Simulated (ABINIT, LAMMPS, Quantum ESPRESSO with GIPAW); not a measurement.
# Melt-quench, DFT and GIPAW on a model amorphous hydroxylated silica, part 2 of 3

LAMMPS and Quantum ESPRESSO with GIPAW; PBE.

So far. Step 1 (Making the glass): After the quench: 2 Li replaced by H on a nearby anion, under-bonded ones first and one H each.

### Step 3. Ground state in pw.x

Level of this step: DFT, PBE, plane-wave PAW (pslibrary 1.0.0 recipes), scalar-relativistic, ground state (Quantum ESPRESSO with GIPAW).

The magnetic response is built on the occupied wave functions of its own program, converged tightly since errors pass straight into the currents. One k-point at (¼, ¼, ¼) stands for the zone, which converges faster than Γ at the same cost.

A patched development version of Quantum ESPRESSO. The PAW files were made with ld1.x from the pslibrary 1.0.0 recipes, with GIPAW reconstruction switched on.

Contents of scf.in:

```
&control
  calculation = 'scf'
  prefix = 'x'
  outdir = './tmp/'
  pseudo_dir = './'
/
&system
  ibrav = 0
  nat = 42
  ntyp = 3
  ecutwfc = 50
  ecutrho = 330
  nbnd = 117
  nosym = .true.
/
&electrons
  conv_thr = 1.0d-09
  mixing_beta = 0.7
  electron_maxstep = 100
/
ATOMIC_SPECIES
  Si 28.085 Si.pbe-n-kjpaw_psl.1.0.0-gipaw.UPF
  H 1.008 H.pbe-kjpaw_psl.1.0.0-gipaw.UPF
  O 15.999 O.pbe-n-kjpaw_psl.1.0.0-gipaw.UPF
CELL_PARAMETERS angstrom
  8.19908791 0.16662081 0.29748463
  0.18314162 8.87827313 -0.28554771
  0.29939715 -0.27661623 8.05607619
ATOMIC_POSITIONS crystal
  Si 0.25736148 0.20074199 0.53420661
  Si 0.12136645 0.63096857 1.00376302
  Si 0.82633426 0.51692668 0.62048750
  Si 0.44468812 0.07969329 0.18108575
  Si 0.44218419 0.72904632 0.15431033
  Si 0.65817729 0.47040184 0.95225390
  Si 0.45265143 0.21501342 0.85683739
  Si 0.18775152 0.53622663 0.63956937
  Si 0.89798620 0.17826923 0.48179956
  Si 0.50775345 0.70861752 0.53705318
  Si 0.80423674 0.18912355 0.12693441
  Si 0.69016326 0.96973427 0.69108769
  Si 0.90838649 0.89861539 -0.04261655
  H 0.89710787 0.64602501 0.17118398
  H 0.73941756 0.91271229 0.19049487
  O 0.82152706 0.33803078 0.56570995
  O 0.07550839 0.13415059 0.54696333
  O 0.42993599 0.90535559 0.10776850
  O 0.16548339 0.51253936 0.83979808
  O 0.81635221 0.86549070 0.78602371
  O 0.79646147 0.52861503 0.82155711
  O 0.00697935 0.58415111 0.57555252
  O 0.33655919 0.17033417 0.70898529
  O 0.35656932 0.11894258 0.36724347
  O 0.64050903 0.10318702 0.19549059
  O 0.81873898 0.84038246 0.12987965
  O 0.91536203 0.08358259 -0.01717953
  O 0.07937175 0.79860965 0.93494424
  O 0.27460598 0.64952096 0.11858370
  O 0.37283638 0.18861085 0.04470057
  O 0.67264525 0.59905726 0.53893654
  O 0.24925193 0.38316017 0.52463219
  O 0.54122234 0.86872807 0.63483258
  O -0.02420942 0.56641823 0.12238631
  O 0.77819046 0.04250908 0.52870301
  O 0.61678064 0.10429105 0.82525335
  O 0.91848740 0.19871169 0.28291625
  O 0.74024345 0.35016893 0.06917484
  O 0.58661212 0.62385453 0.05370786
  O 0.33387111 0.65365621 0.61638664
  O 0.48188456 0.73753548 0.34651402
  O 0.51151733 0.38862386 0.85575423
K_POINTS crystal
  1
  0.25 0.25 0.25 1
```

Launch:

```bash
$ mpirun -np 8 pw.x -in scf.in > scf.out
```

The program printed:

```text
[banner, memory and clock lines left out]
bravais-lattice index     =            0
     lattice parameter (alat)  =      15.5074  a.u.
     unit-cell volume          =    3945.8754 (a.u.)^3
     number of atoms/cell      =           42
     number of atomic types    =            3
     number of electrons       =       216.00
     number of Kohn-Sham states=          117
     kinetic-energy cutoff     =      50.0000  Ry
     charge density cutoff     =     330.0000  Ry
     scf convergence threshold =      1.0E-09
     mixing beta               =       0.7000
     number of iterations used =            8  plain     mixing
     Exchange-correlation= SLA-PW-PBX-PBC
                           (   1   4   3   4   0   0   0)
[...]
Si                4.00    28.08500     Si( 1.00)
     H                 1.00     1.00800     H ( 1.00)
     O                 6.00    15.99900     O ( 1.00)

     No symmetry found
[...]
number of k points=     1
[...]
Dense  grid:   399487 G-vectors     FFT dimensions: (  90, 100,  90)

     Smooth grid:   188441 G-vectors     FFT dimensions: (  72,  75,  72)

     Check: negative core charge=   -0.000003

     Initial potential from superposition of free atoms

     starting charge     215.9927, renormalised to     216.0000
     Starting wfcs are  162 randomized atomic wfcs

     Self-consistent Calculation

     iteration #  1     ecut=    50.00 Ry     beta= 0.70
     Davidson diagonalization with overlap
     ethr =  1.00E-02,  avg # of iterations =  2.0

     total energy              =   -1729.61127983 Ry
     estimated scf accuracy    <      13.20057647 Ry

     iteration #  2     ecut=    50.00 Ry     beta= 0.70
     Davidson diagonalization with overlap
     ethr =  6.11E-03,  avg # of iterations =  9.0

     total energy              =   -1737.66374103 Ry
     estimated scf accuracy    <       4.98732805 Ry

     iteration #  3     ecut=    50.00 Ry     beta= 0.70
     Davidson diagonalization with overlap
     ethr =  2.31E-03,  avg # of iterations =  2.0

     total energy              =   -1737.78704612 Ry
     estimated scf accuracy    <       1.24296188 Ry

     iteration #  4     ecut=    50.00 Ry     beta= 0.70
     Davidson diagonalization with overlap
     ethr =  5.75E-04,  avg # of iterations =  5.0

     total energy              =   -1738.71697262 Ry
     estimated scf accuracy    <       0.17621613 Ry

     iteration #  5     ecut=    50.00 Ry     beta= 0.70
     Davidson diagonalization with overlap
     ethr =  8.16E-05,  avg # of iterations = 10.0

     total energy              =   -1738.83801374 Ry
     estimated scf accuracy    <       0.03770761 Ry

     iteration #  6     ecut=    50.00 Ry     beta= 0.70
     Davidson diagonalization with overlap
     c_bands:  2 eigenvalues not converged
     ethr =  1.75E-05,  avg # of iterations = 20.0

     total energy              =   -1738.83120371 Ry
     estimated scf accuracy    <       0.04189921 Ry

[...]
c_bands:  2 eigenvalues not converged
[...]
c_bands:  1 eigenvalues not converged
[...]
total energy              =   -1738.84631286 Ry
[...]
iteration # 21     ecut=    50.00 Ry     beta= 0.70
     Davidson diagonalization with overlap
     ethr =  1.23E-12,  avg # of iterations =  6.0

     total energy              =   -1738.84631286 Ry
     estimated scf accuracy    <          4.9E-09 Ry

     iteration # 22     ecut=    50.00 Ry     beta= 0.70
     Davidson diagonalization with overlap
     ethr =  1.23E-12,  avg # of iterations =  2.0

     total energy              =   -1738.84631286 Ry
     estimated scf accuracy    <          1.7E-09 Ry

     iteration # 23     ecut=    50.00 Ry     beta= 0.70
     Davidson diagonalization with overlap
     ethr =  7.90E-13,  avg # of iterations =  5.0

     The highest empty levels of an scf can be off by 1 eV or more

     End of self-consistent calculation
     [one-electron energies left out]

     highest occupied, lowest unoccupied level (ev):     1.4645    7.3330

!    total energy              =   -1738.84631286 Ry
     total all-electron energy =    -11611.208504 Ry
     estimated scf accuracy    <          3.4E-11 Ry

     The total energy is the sum of the following terms:
     one-electron contribution =    -660.10384437 Ry
     hartree contribution      =     442.32760920 Ry
     xc contribution           =    -288.11858898 Ry
     ewald contribution        =    -512.11731442 Ry
     one-center paw contrib.   =    -720.83417430 Ry

     convergence has been achieved in  23 iterations
[...]
```

Elapsed: 6.1 min, on 8 MPI ranks of Arm Neoverse N1, shared host; peak memory 2.4 GiB; 36 min of CPU time.

### Step 4. Shieldings

A weak, long-wave magnetic field induces currents, and the field that they make at each nucleus is its shielding.

Contents of nmr.in:

```
&inputgipaw
  job = 'nmr'
  prefix = 'x'
  tmp_dir = './tmp/'
  restart_mode = 'from_scratch'
  verbosity = 'low'
  q_gipaw = 0.01
  spline_ps = .true.
  conv_threshold = 1.0d-12
  use_nmr_macroscopic_shape = .false.
  pawproj(1) = .true.
  pawproj(2) = .true.
  pawproj(3) = .true.
/
```

Launch:

```bash
$ mpirun -np 8 gipaw.x -in nmr.in > nmr.out
```

The program printed:

```text
[banner, memory and clock lines left out]
[a note of our patched build left out]

     Parallelizing q-star over 1 images

     IMPORTANT: XC functional enforced from input :
     Exchange-correlation= PBE
                           (   1   4   3   4   0   0   0)
     Any further DFT definition will be discarded
     Please, verify this is what you really want

     Check: negative core charge=   -0.000003
[...]
projs nearly linearly dependent: l=0  n1,n2= 1, 2  s=  0.99968852
[...]
alpha_pv=     39.1711 eV

     spline_ps is .false., expect some extrapolation errors

     q-space interpolation up to    60.00 Rydberg

     GIPAW job: nmr
     NMR macroscopic correction: no
[...]
Computing the magnetic susceptibility     isolve=0    ethr=  0.1000E-11
     Starting from scratch
     k-point #    1 of     1      pool #  1    cpu time:      23.2
     c_bands:  1 eigenvalues not converged
     c_bands:  1 eigenvalues not converged
     c_bands:  1 eigenvalues not converged
     c_bands:  1 eigenvalues not converged
     c_bands:  2 eigenvalues not converged
     c_bands:  2 eigenvalues not converged

     End of magnetic susceptibility calculation

     f-sum rule (1st term):
          -203.4630          0.1111          0.1330
             0.1119       -203.4352          0.0462
             0.1373          0.0452       -203.4661

     f-sum rule (2nd term):
            -4.6526         -0.0291         -0.0146
            -0.0288         -4.6539          0.0182
            -0.0146          0.0188         -4.6593

     f-sum rule (should be  -208.1600):
          -208.1157          0.0820          0.1184
             0.0830       -208.0890          0.0644
             0.1227          0.0640       -208.1255

[... susceptibilities left out ...]
     Contributions to the NMR chemical shifts: -------------------------------

     Macroscopic shape contribution in ppm:                    0.00
             0.0000          0.0000          0.0000
             0.0000          0.0000          0.0000
             0.0000          0.0000          0.0000

     Core contribution in ppm:

     Atom  1  Si  pos: (  0.281109  0.204401  0.526780)  core sigma:         837.79
     Atom  2  Si  pos: (  0.171965  0.651275  0.967847)  core sigma:         837.79
     Atom  3  Si  pos: (  0.859795  0.555126  0.621107)  core sigma:         837.79
     Atom  4  Si  pos: (  0.452689  0.089145  0.191121)  core sigma:         837.79
     Atom  5  Si  pos: (  0.463703  0.792533  0.142149)  core sigma:         837.79
[...]
Atom 13  Si  pos: (  0.926102  0.992094 -0.040176)  core sigma:         837.79
     Atom 14  H   pos: (  0.916996  0.711380  0.178095)  core sigma:           0.00
     Atom 15  H   pos: (  0.766099  0.996057  0.182056)  core sigma:           0.00
     Atom 16  O   pos: (  0.849001  0.363327  0.573382)  core sigma:         271.07
     Atom 17  O   pos: (  0.098393  0.128234  0.535028)  core sigma:         271.07
     Atom 18  O   pos: (  0.453702  0.984602  0.089880)  core sigma:         271.07
     Atom 19  O   pos: (  0.207419  0.529569  0.812602)  core sigma:         271.07
     Atom 20  O   pos: (  0.863640  0.926456  0.771124)  core sigma:         271.07
[...]
Atom 42  O   pos: (  0.550970  0.401993  0.845122)  core sigma:         271.07

     Bare contribution in ppm:

     Atom  1  Si  pos: (  0.281109  0.204401  0.526780)  bare sigma:         -25.57
[...]
Atom  2  Si  pos: (  0.171965  0.651275  0.967847)  bare sigma:         -26.60
[...]
Atom  3  Si  pos: (  0.859795  0.555126  0.621107)  bare sigma:         -25.83
[...]
Atom  4  Si  pos: (  0.452689  0.089145  0.191121)  bare sigma:         -25.68
[...]
Atom  5  Si  pos: (  0.463703  0.792533  0.142149)  bare sigma:         -25.76
[...]
Atom 18  O   pos: (  0.453702  0.984602  0.089880)  Total sigma:         206.28
[...]
O      18    anisotropy:     78.08    eta:    0.2309
[...]
Atom 19  O   pos: (  0.207419  0.529569  0.812602)  Total sigma:         196.76
[...]
O      19    anisotropy:     51.43    eta:    0.3041
[...]
Atom 20  O   pos: (  0.863640  0.926456  0.771124)  Total sigma:         199.64
[...]
O      20    anisotropy:     58.30    eta:    0.2731
[...]
Atom 21  O   pos: (  0.837545  0.560388  0.817009)  Total sigma:         194.00
[...]
O      21    anisotropy:     60.92    eta:    0.1271
[...]
Atom 22  O   pos: (  0.041009  0.612735  0.544952)  Total sigma:         202.42
[...]
O      22    anisotropy:     54.01    eta:    0.4988
[...]
Atom 23  O   pos: (  0.365937  0.167220  0.702291)  Total sigma:         214.33
[...]
O      23    anisotropy:     86.57    eta:    0.1267
[...]
Atom 24  O   pos: (  0.372315  0.123545  0.369314)  Total sigma:         222.78
[...]
O      24    anisotropy:    105.55    eta:    0.0633
[...]
Atom 25  O   pos: (  0.649391  0.118054  0.211544)  Total sigma:         183.15
[...]
O      25    anisotropy:     50.54    eta:    0.3679
[...]
Atom 26  O   pos: (  0.841526  0.921457  0.127942)  Total sigma:         209.75
[...]
O      26    anisotropy:    -40.79    eta:    0.9961
[...]
Atom 27  O   pos: (  0.915810  0.109593  0.013409)  Total sigma:         193.32
[...]
O      27    anisotropy:     40.87    eta:    0.5184
[...]
Atom 28  O   pos: (  0.131237  0.834113  0.892932)  Total sigma:         202.06
[...]
O      28    anisotropy:     60.36    eta:    0.1401
[...]
Atom 29  O   pos: (  0.293191  0.704296  0.103768)  Total sigma:         209.40
[...]
O      29    anisotropy:     79.81    eta:    0.0295
[...]
Atom 30  O   pos: (  0.378355  0.210122  0.050836)  Total sigma:         204.41
[...]
O      30    anisotropy:     67.31    eta:    0.2067
[...]
Atom 31  O   pos: (  0.705097  0.643612  0.532618)  Total sigma:         213.21
[...]
O      31    anisotropy:     94.40    eta:    0.0884
[...]
Atom 32  O   pos: (  0.276729  0.401918  0.510739)  Total sigma:         200.50
[...]
O      32    anisotropy:     81.20    eta:    0.1053
[...]
Atom 33  O   pos: (  0.583304  0.929468  0.612612)  Total sigma:         212.85
[...]
O      33    anisotropy:     73.96    eta:    0.1423
[...]
Atom 34  O   pos: ( -0.007082  0.608192  0.099561)  Total sigma:         230.32
[...]
O      34    anisotropy:     51.92    eta:    0.4257
[...]
Atom 35  O   pos: (  0.797757  0.043970  0.545764)  Total sigma:         212.16
[...]
O      35    anisotropy:     71.56    eta:    0.1099
[...]
Atom 36  O   pos: (  0.648684  0.097538  0.828889)  Total sigma:         191.79
[...]
O      36    anisotropy:     61.99    eta:    0.3023
[...]
Atom 37  O   pos: (  0.932451  0.224099  0.304123)  Total sigma:         205.81
[...]
O      37    anisotropy:     77.57    eta:    0.0206
[...]
Atom 38  O   pos: (  0.749943  0.391547  0.082560)  Total sigma:         209.96
[...]
O      38    anisotropy:     81.28    eta:    0.1838
[...]
Atom 39  O   pos: (  0.601988  0.685050  0.052283)  Total sigma:         209.02
[...]
O      39    anisotropy:     77.80    eta:    0.1488
[...]
Atom 40  O   pos: (  0.370659  0.693193  0.594471)  Total sigma:         212.26
[...]
O      40    anisotropy:     99.87    eta:    0.0620
[...]
Atom 41  O   pos: (  0.510571  0.796045  0.331981)  Total sigma:         213.07
[...]
O      41    anisotropy:     93.05    eta:    0.0535
[...]
Atom 42  O   pos: (  0.550970  0.401993  0.845122)  Total sigma:         197.64
[...]
O      42    anisotropy:     54.51    eta:    0.3056
[...]
```

The job ended after 27 min (8 MPI ranks; peak memory 2.7 GiB).

This build of gipaw.x prints that it isn't audited and that its numbers are no references by themselves.

The log counts up to 2 levels as not converged. The run carries empty bands, which converge last and don't enter the response; which levels are meant isn't printed.

The f-sum rule, a check on cutoff and mesh, is missed by at most 0.071 electrons on its diagonal, or 0.002 an atom. Its off-diagonal terms don't vanish on a single k-point.

(Continued in part 3 of 3.)

[Banner, clock, file and message-heading lines were taken out of the pw.x and gipaw.x logs.]

[Logs are printed without paths, hosts, clocks, repeated set-up lines and the standing remarks that a program may print on its own settings, such as how far it seeks lower states.]

[Hosts, paths, dates, database ids (printed as entryN), source tags and the programs' standing remarks are cut or masked in the printed files.]

[Where a shifted k mesh is named, it is that of the shielding runs; field gradients and relaxations by the unnamed code can have run on the unshifted mesh.]

[This study's Quantum ESPRESSO runs used a patched development version (8.0dev).]
